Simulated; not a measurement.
# SnPt (model cell, started as zinc blende): phonon inputs changed

Which inputs matter for the phonons of SnPt (model cell, started as zinc blende), and which break the run?

Program: an electronic-structure code. Level of theory: DFT LDA, scalar-relativistic, plane waves, PAW. Results are calculated unless marked as measured.

The structure was built from a prototype and need not be the compound's stable phase.

## Step 1: Set-up

It takes space group F-43m (No. 216, cubic). The conventional cell has a = 5.907 Å, b = 5.907 Å, c = 5.907 Å, α = 90.00°, β = 90.00°, γ = 90.00°. Nearest to Pt lie 4 Sn at 2.56 Å. Nearest to Sn lie 4 Pt at 2.56 Å. Farther neighbours are not listed.

## Step 2: Modes at Γ

The cell comes from relaxations at this level that are not shown. The zone centre comes first: it holds the modes that light can see, as far as symmetry allows. No field response is asked, since the mesh shows no gap.

Input file input.yaml:

```yaml
crystal:
  lattice:
    - [0.0, 2.9533293504, 2.9533293504]
    - [2.9533293504, 0.0, 2.9533293504]
    - [2.9533293504, 2.9533293504, 0.0]
  atoms:
    - { symbol: Pt, position: [0.0, 0.0, 0.0] }
    - { symbol: Sn, position: [0.25, 0.25, 0.25] }
kpoints:
  mp_grid: { grid: [12, 12, 12] }
hamiltonian:
  xc: lda
scf:
  occupations: { method: methfessel_paxton, width: 0.15 }
output:
  eigenvalues: true
phonons:
  method: dfpt
```

The run is started by

```sh
$ dft run input.yaml --threads 4 --pin off --max-ram 7168MiB --backend cpu --events-out ev --progress --plain --runs-dir out
```

Numbers of over 12 decimals in the logs are rounded to 6 here.

The log of the run:

```text
zone centre: on kpoints.mp_grid the ground state, and the responses unless they are solved on pairs of k-points, stand on 163 of the mesh's 1728 k-points, reduced under 8 symmetry operations, with k and −k counted as one. Each operation leaves every solved displacement unchanged or reverses it
Engine: dft, aarch64-unknown-linux-gnu
Pseudopotentials: kind: paw
Pseudopotential: Pt, paw, valence charge 18, recommended cutoff 420 eV (normal), Pt.paw
Pseudopotential: Sn, paw, valence charge 14, recommended cutoff 420 eV (normal), Sn.paw
Functional definition: SPW92
  exchange = slater_x
  correlation = pw_c
Crystal: 2 atoms, lattice volume = 51.519 Å³
Basis set: ecut = 420 eV, 965 PW (Γ), exchange–correlation on 60×60×60 points (8 copies of the dense FFT grid, shifted against one another)
Bands: 20, of which v1, the nominal top of the filled ones, is band 16 counted from 1 (15 counted from 0)
Symmetry: 24 space group operations
k-points: 163 of 1728 (irreducible under 8 space group operations, time reversal used)
Non-local potential: Pt, projectors of the file, l = 0: 3, l = 1: 2, l = 2: 2, l = 3: 1
Non-local potential: Sn, projectors of the file, l = 0: 2, l = 1: 2, l = 2: 2, l = 3: 2
PAW form: soft (Blöchl's): semilocal exchange-correlation on the pseudo side does not see the compensation charge
PAW frozen core: Pt, regenerated for the run's functional, and the local potential with it (the file was generated under x = pbe(κ = 0.804, μ = 0.219515), c = pbe(β = 0.066725))
PAW frozen core: Sn, regenerated for the run's functional, and the local potential with it (the file was generated under x = pbe(κ = 0.804, μ = 0.219515), c = pbe(β = 0.066725))
PAW one-centre angular grid: Pt, 590 points (default); XC on 64 Gauss nodes
PAW one-centre angular grid: Sn, 590 points (default); XC on 64 Gauss nodes
Initial density: superposition of atomic densities (neutral atoms: chi_scale 0, normalization atom), corrected by the library's trained network
Initial wavefunctions: pseudopotential atomic-orbital guess
Functional: x = slater, c = lda
SCF iter   1: F=—  HF=-18124.568578 eV  |F-HF|=—  |Δ(HF+E_count)|=         —  Δρ=5.76e-3  dr2=9.60e-3  ethr=1.77e-3  ⟨swp⟩=5.6  Hψ=15142  notcnv=0
preconditioner: auto → Kerker (q_TF=auto, 2.520 Å⁻¹)  [metal: Δε(μ)=0.056 eV  Ē_g=15.407 eV  σ=0.150 eV  W_gap=0.30  n_scr=14 (ndim 8)  ℏωp=25.3 eV  f_vac=0.040  D(μ)=0.90/eV (n_scr^D=0)]
SCF iter   2: F=—  HF=-18124.565276 eV  |F-HF|=—  |Δ(HF+E_count)|=   3.30e-3  S|Δr|=    0.00e0  Δρ=2.57e-3  dr2=1.34e-3  ethr=3.00e-5  ⟨swp⟩=2.0  Hψ=5845  notcnv=0
SCF iter   3: F=—  HF=-18124.564897 eV  |F-HF|=—  |Δ(HF+E_count)|=   3.79e-4  S|Δr|=    0.00e0  Δρ=6.66e-4  dr2=1.36e-4  ethr=4.19e-6  ⟨swp⟩=2.0  Hψ=4100  notcnv=0
SCF iter   4: F=—  HF=-18124.564873 eV  |F-HF|=—  |Δ(HF+E_count)|=   2.44e-5  S|Δr|=    0.00e0  Δρ=1.25e-4  dr2=9.28e-6  ethr=4.24e-7  ⟨swp⟩=2.5  Hψ=5334  notcnv=0
SCF iter   5: F=—  HF=-18124.564869 eV  |F-HF|=—  |Δ(HF+E_count)|=   3.53e-6  S|Δr|=    0.00e0  Δρ=4.89e-5  dr2=1.74e-6  ethr=2.90e-8  ⟨swp⟩=2.5  Hψ=5148  notcnv=0
SCF iter   6: F=—  HF=-18124.564869 eV  |F-HF|=—  |Δ(HF+E_count)|=   1.80e-9  S|Δr|=    0.00e0  Δρ=1.43e-5  dr2=1.82e-7  ethr=5.42e-9  ⟨swp⟩=2.2  Hψ=5003  notcnv=0
SCF iter   7: F=—  HF=-18124.564869 eV  |F-HF|=—  |Δ(HF+E_count)|=   2.35e-8  S|Δr|=    0.00e0  Δρ=4.21e-6  dr2=1.50e-8  ethr=5.68e-10  ⟨swp⟩=2.1  Hψ=4342  notcnv=0
SCF iter   8: F=—  HF=-18124.564869 eV  |F-HF|=—  |Δ(HF+E_count)|=  7.71e-10  S|Δr|=    0.00e0  Δρ=1.14e-6  dr2=1.16e-9  ethr=4.69e-11  ⟨swp⟩=2.1  Hψ=5362  notcnv=0
SCF iter   9: F=—  HF=-18124.564869 eV  |F-HF|=—  |Δ(HF+E_count)|=  1.93e-10  S|Δr|=    0.00e0  Δρ=2.67e-7  dr2=5.25e-11  ethr=3.64e-12  ⟨swp⟩=2.0  Hψ=3856  notcnv=0
SCF iter  10: F=-18124.564869 eV  HF=-18124.564869 eV  |F-HF|=0.00e0  |Δ(HF+E_count)|=  1.09e-11  S|Δr|=    0.00e0  Δρ=9.19e-8  dr2=6.70e-12  ethr=1.00e-12  ⟨swp⟩=6.7  Hψ=14305  notcnv=0
SCF 1 converged in 10 iterations: F = -18124.564869 eV  dr2 = 6.70e-12
  greatest PAW one-centre occupation: 1.000 electrons in one spin orbital (limit 2), on the Pt atom at site 0 (counted from 0), in its partial waves of l = 0
DFPT response loops at Γ: preconditioner auto → Kerker (q_TF=auto, 2.520 Å⁻¹) (partly filled bands, converged f_vac=0.032); β = 1.00, the filter's whole step (`scf.mixing.beta` (0.50) is not read by the response loops under this deck's `scf.mixing.preconditioner`; to damp them name `kerker` or `kerker_dos`, under which they read `scf.mixing.beta`, and type it under 1.00, their step now; both keys bind the ground state too); Broyden in place of MSR1
SCF converged after 10 iterations
Stability not checked: this state was not tested for a lower state beside it, because cold or Methfessel-Paxton smearing, or corrected tetrahedra, fill the levels in a way that the test cannot read (fill_not_monotonic; see scf.lower_state_search)
Free energy (F): -18124.564869 eV
Harris-Foulkes:  -18124.564869 eV  (|F-HF|=0.00e0)
Internal energy: -18124.565042 eV  (E = F + TS)
E sigma→0 (E₀):  -18124.564912 eV
Entropy (-TS):   0.000173 eV (0.086 meV/atom)
Fermi energy:    11.028806 eV
--- Per-component energies (eV) ---
  E_band       = -421.842139
  E_kinetic    = 829.840200
  E_local      = -3469.228509  (includes V_loc(G=0)·N_el)
  E_nonlocal   = 180.786653
  E_hartree    = 1546.738477
  E_xc         = -638.946271
  E_vxc        = -400.853875  (∫ρ·V_xc dr)
  E_paw        = -13175.888027  (= ΣΔE_a)
  E_vpaw       = -655.863699  (= ΣTr[D̂ρ^β])
  E_aug_tail   = 0.000157  (compensation charges beyond the density's cutoff)
  E_ewald      = -3398.756491
  E_core_change = 0.888768  (= ΣΔE_core)
  E_smearing   = 0.000173  (= −TS)
  E_closure    = -0.000000  (closes the sum)
  Σ components = -18124.564869   (vs F -18124.564869, Δ=0.00e0)
--- Band table (eV; the first three rows and the last of 163) ---
  k-point 0: bands = [... 12 lower, 7.0044, 8.3134, 8.3134, 16.2667, 16.9221, 16.9221, 16.9221, 18.0081]
  k-point 1: bands = [... 12 lower, 7.0299, 8.3034, 8.3034, 15.2945, 16.5359, 16.5359, 16.7379, 18.3825]
  k-point 2: bands = [... 12 lower, 7.0961, 8.2843, 8.2843, 13.5565, 15.8882, 15.8882, 16.6388, 18.9511]
  k-point 162: bands = [... 12 lower, 7.7869, 8.3237, 8.6314, 9.7830, 10.1387, 11.5359, 19.2947, 19.5984]
--- Phonons (Γ-DFPT): 2 representative perturbations + reference, on 163 of 1728 k-points (Σ response iterations 6) ---
  k mesh reduced under 8 symmetry operations, with k and −k counted as one. Each operation leaves every solved displacement unchanged or reverses it
  ASR residual: 8.732e-5 → 0.000e0 eV/Å²; symmetrization residual: 4.547e-5 eV/Å²
  ASR residual per site (eV/Å²): 8.73e-5 2.24e-5
  Γ frequencies (cm⁻¹): 0.00 0.00 0.00 191.17 191.17 191.17
  non-analytic LO–TO correction: not included (Born effective charges unavailable; polar crystals: no LO–TO splitting at Γ)
```

Wall time 14 s (4 threads of Arm Neoverse V2, shared host); peak memory 0.72 GiB; 53 s of CPU time.

The column dr2 measures how far the density is from self-consistency, as an energy; F and HF (Harris–Foulkes) agree once it is small.

Numbers from this step:

```
volume per atom                                         : 25.76 Å³
gap on the k-mesh                                       : 0 eV
sum-rule residual before enforcement                    : 8.73e-5 eV/Å²
point group                                             : -43m
highest optical mode at the zone centre (no LO-TO term) : 191.2 cm⁻¹
lowest optical zone-centre mode                         : 191.2 cm⁻¹
```

Patterns of degenerate modes are one choice out of their space. The modes at Γ (shares of kinetic energy by element, %):

```csv
mode,frequency (cm⁻¹),symmetry,Pt %,Sn %
1,0.0,acoustic,62,38
2,0.0,acoustic,62,38
3,0.0,acoustic,62,38
4,191.2,T2,38,62
5,191.2,T2,38,62
6,191.2,T2,38,62
```

Displacements in mode 5 (191.2 cm⁻¹), the largest set to 1:
```
Pt1  0.00  0.00 -0.61
Sn2  0.00  0.00  1.00
```

Before it was imposed, the acoustic sum rule was missed by 8.7e-5 eV/Å². Small misses are needed for a sound result but don't prove that mesh and cutoff are converged. The lowest optical mode is real, 191 cm⁻¹.

## Step 3: Phonons on a q mesh

Stability and thermal properties need the whole zone. Linear response on a 4×4×4 q mesh gives force constants as far as a supercell of that size would.

Edit input.yaml of step 2 so:

```diff
@@ -18 +18,8 @@
   method: dfpt
+  qmesh: [4, 4, 4]
+  temperatures: { t_max: 1000, t_step: 50 }
+  qpath:
+    path:
+      - [[0.0, 0.0, 0.0], [-0.5, -0.5, 0.0], [-0.375, -0.375, 0.25]]
+      - [[-0.375, 0.0, 0.375], [0.0, 0.0, 0.0], [0.0, 0.0, 0.5], [-0.5, -0.25, 0.25], [-0.5, -0.5, 0.0]]
+    npoints: 10
```

The log of the run:

```text
Warning: phonons: the dynamical matrix that this run interpolates holds no multipole term above the dipole-dipole one, and a site of this crystal is no centre of inversion, so its interpolated transverse optical and acoustic branches and sound speeds can stay off near Gamma, and the density of states and the thermodynamics with them. What a run solves at a wave vector of phonons.qpoints, Gamma apart, where the deck admits one, is free of this, and under fd what a larger phonons.supercell samples
[...]
Crystal: 2 atoms, lattice volume = 51.519 Å³
Basis set: ecut = 420 eV, 965 PW (Γ), exchange–correlation on 60×60×60 points (8 copies of the dense FFT grid, shifted against one another)
Bands: 20, of which v1, the nominal top of the filled ones, is band 16 counted from 1 (15 counted from 0)
Symmetry: 24 space group operations
k-points: 72 of 1728 (time reversal used)
[...]
SCF iter   1: F=—  HF=-18124.568576 eV  |F-HF|=—  |Δ(HF+E_count)|=         —  Δρ=5.76e-3  dr2=9.61e-3  ethr=1.77e-3  ⟨swp⟩=5.6  Hψ=6649  notcnv=0
[...]
SCF iter  10: F=-18124.564869 eV  HF=-18124.564869 eV  |F-HF|=0.00e0  |Δ(HF+E_count)|=  1.46e-11  S|Δr|=    0.00e0  Δρ=9.19e-8  dr2=6.72e-12  ethr=1.00e-12  ⟨swp⟩=6.8  Hψ=6327  notcnv=0
SCF 1 converged in 10 iterations: F = -18124.564869 eV  dr2 = 6.72e-12
[...]
iter 1 solved again at ethr=2.13e-7 eV; its pass at ethr=3.10e-3 eV (dr2=6.83e-5 eV) is discarded
SCF iter   1: F=—  HF=-18124.564871 eV  |F-HF|=—  |Δ(HF+E_count)|=         —  Δρ=1.12e-6  dr2=5.90e-10  ethr=2.13e-7  ⟨swp⟩=3.0  Hψ=10283  notcnv=0
eigensolver tolerance schedule: the retry pair's looser diagonalisation over-reported the residual by 115683.39 of it (diagonalisation noise at an unbounded share of the residual, at the tolerance the schedule requests for it); recorded, not acted on — ethr = c·dr2/N_el stays at c = 1.0e-1
[...]
SCF iter   2: F=—  HF=-18124.564869 eV  |F-HF|=—  |Δ(HF+E_count)|=   2.05e-6  S|Δr|=    0.00e0  Δρ=8.12e-7  dr2=3.72e-10  ethr=1.84e-12  ⟨swp⟩=4.0  Hψ=4101  notcnv=0
[...]
SCF iter   4: F=-18124.564869 eV  HF=-18124.564869 eV  |F-HF|=7.28e-12  |Δ(HF+E_count)|=  1.46e-11  S|Δr|=    0.00e0  Δρ=1.35e-7  dr2=5.91e-12  ethr=1.00e-12  ⟨swp⟩=2.8  Hψ=4250  notcnv=0
SCF 2 converged in 4 iterations: F = -18124.564869 eV  dr2 = 5.91e-12
phonons: the bands overlap, so this run is a metal and interpolates without the dipole-dipole term. If the crystal is really an insulator or semiconductor, its LO-TO splitting is missing
NSCF: frozen V_eff on 72 k-points
[...]
DFPT response loops at q = (0, 0, 0) (fractional): preconditioner auto → Kerker (q_TF=auto, 2.520 Å⁻¹) (partly filled bands, converged f_vac=0.032); β = 1.00, the filter's whole step (`scf.mixing.beta` (0.50) is not read by the response loops under this deck's `scf.mixing.preconditioner`; to damp them name `kerker` or `kerker_dos`, under which they read `scf.mixing.beta`, and type it under 1.00, their step now; both keys bind the ground state too); Broyden in place of MSR1
[...]
SCF converged after 10 iterations
[...]
Free energy (F): -18124.564869 eV
[...]
Internal energy: -18124.565042 eV  (E = F + TS)
E sigma→0 (E₀):  -18124.564912 eV
Entropy (-TS):   0.000173 eV (0.086 meV/atom)
Fermi energy:    11.028806 eV
[...]
--- Band table (eV; the first three rows and the last of 72) ---
  k-point 0: bands = [... 12 lower, 7.0044, 8.3134, 8.3134, 16.2667, 16.9221, 16.9221, 16.9221, 18.0081]
  k-point 1: bands = [... 12 lower, 7.0299, 8.3034, 8.3034, 15.2945, 16.5359, 16.5359, 16.7379, 18.3825]
  k-point 2: bands = [... 12 lower, 7.0961, 8.2843, 8.2843, 13.5565, 15.8882, 15.8882, 16.6388, 18.9511]
  k-point 71: bands = [... 12 lower, 7.7869, 8.3237, 8.6314, 9.7830, 10.1387, 11.5359, 19.2947, 19.5984]
--- Phonons (Γ-DFPT): 2 representative perturbations + reference (Σ response iterations 6) ---
  ASR residual: 8.878e-5 → 0.000e0 eV/Å²; symmetrization residual: 4.557e-5 eV/Å²
  ASR residual per site (eV/Å²): 8.88e-5 2.09e-5
  Γ frequencies (cm⁻¹): 0.00 0.00 0.00 191.17 191.17 191.17
--- Phonons (arbitrary-q DFPT): 8 irreducible q on the 4×4×4 mesh ---
  q = [0.0000, 0.0000, 0.0000] (star 1, of the zone-centre solve; hermiticity 9.19e-6, symmetrization 3.48e-12): 0.00 0.00 0.00 191.17 191.17 191.17
  q = [0.0000, 0.0000, 0.2500] (star 8, 2 solved perturbations on 936 of 1728 k-point pairs; hermiticity 4.05e-6, symmetrization 3.14e-13): -10.22 -10.22 70.27 189.10 192.48 192.48
[...]
q = [0.0000, 0.2500, 0.2500] (star 6, 4 solved perturbations in 1608 linear systems a pass and spin channel, the states on 510 of 1728 k-point pairs; hermiticity 6.85e-6, symmetrization 2.45e-13): -15.40 -15.40 81.75 186.66 191.65 191.65
[...]
sum rule: each row above includes the acoustic sum rule's correction from the zone centre's row sums; it moved no ω² by more than (0.35 cm⁻¹)²
  mesh force constants: q→R imaginary residual 2.64e-18; ASR residual 8.878e-5 → 0.000e0 eV/Å²; symmetrization residual 5.329e-15 eV/Å²
  interpolated dispersion: 62 rows × 6 modes
  density of states and harmonic sums: on the 20×20×20 q-mesh, interpolated from the force constants of a 4×4×4 supercell (no non-analytic term)
  largest difference from the sums on the solved wave vectors: F 6.07e-2 eV, S 7.22e-5 and C_V 1.16e-5 eV/K
  zero-point energy: 0.041071 eV/cell   skipped modes (ω ≤ 0): 437, of them read as no rigid motion or as one in doubt: 434 (1.663e0 modes/cell left out, lowest -22.85 cm⁻¹)   left out of the sums: 2.77e-1 of the cell's modes: C_V's classical limit lies that fraction below 3 k_B per atom; for a crystal, a wire or a layer, F and S can be off by more, and a phonons.interpolated_qmesh denser along its periods is the remedy for the sampling
```

The job ended after 6.4 min (4 threads; peak memory 3.9 GiB; 25 min of CPU time).

This step gave:

```yaml
sum_rule_residual_before_enforcement: 8.88e-5 eV/Å²
lowest_frequency_on_the_path: -22.85 cm⁻¹
highest_frequency_on_the_path_or_at_a_solved_wavevector: 192.6 cm⁻¹
lowest_mode_on_the_q_mesh_acoustic_modes_at_gamma_apart: -22.85 cm⁻¹
```

Frequencies (cm⁻¹) solved at each irreducible wavevector; negative means imaginary. Frequencies by wavevector, by row:

```csv
q in reciprocal lattice units,star,mode 1,mode 2,mode 3,mode 4,mode 5,mode 6
0 0 0,1,0,0,0,191.2,191.2,191.2
0 0 0.25,8,-10.2,-10.2,70.3,189.1,192.5,192.5
0 0 -0.5,4,6.8,6.8,103.3,177.2,191,191
0 0.25 0.25,6,-15.4,-15.4,81.8,186.7,191.7,191.7
0 0.25 -0.5,24,-14.6,-9,112.3,173.5,189.7,190.2
0 0.25 -0.25,12,-13.5,-11.2,101.2,178.4,191.1,191.2
0 -0.5 -0.5,3,-21,-21,123.3,165.7,188.3,188.3
0.25 -0.5 -0.25,6,-22.9,14.3,125.4,166.4,189.1,190.2
```

Symmetry leaves 8 wavevectors to solve. The lowest mode among them, the acoustic zeros apart, lies at q = (0.25, -0.5, -0.25) and is imaginary, 22.9i cm⁻¹, so the energy falls along it.

(Part 1 of 2 ends here.)

[Logs are printed without paths, hosts, clocks, repeated set-up lines and the standing remarks that a program may print on its own settings, such as how far it seeks lower states.]

[Hosts, paths, dates, database ids (printed as entryN), source tags and the programs' standing remarks are cut or masked in the printed files.]
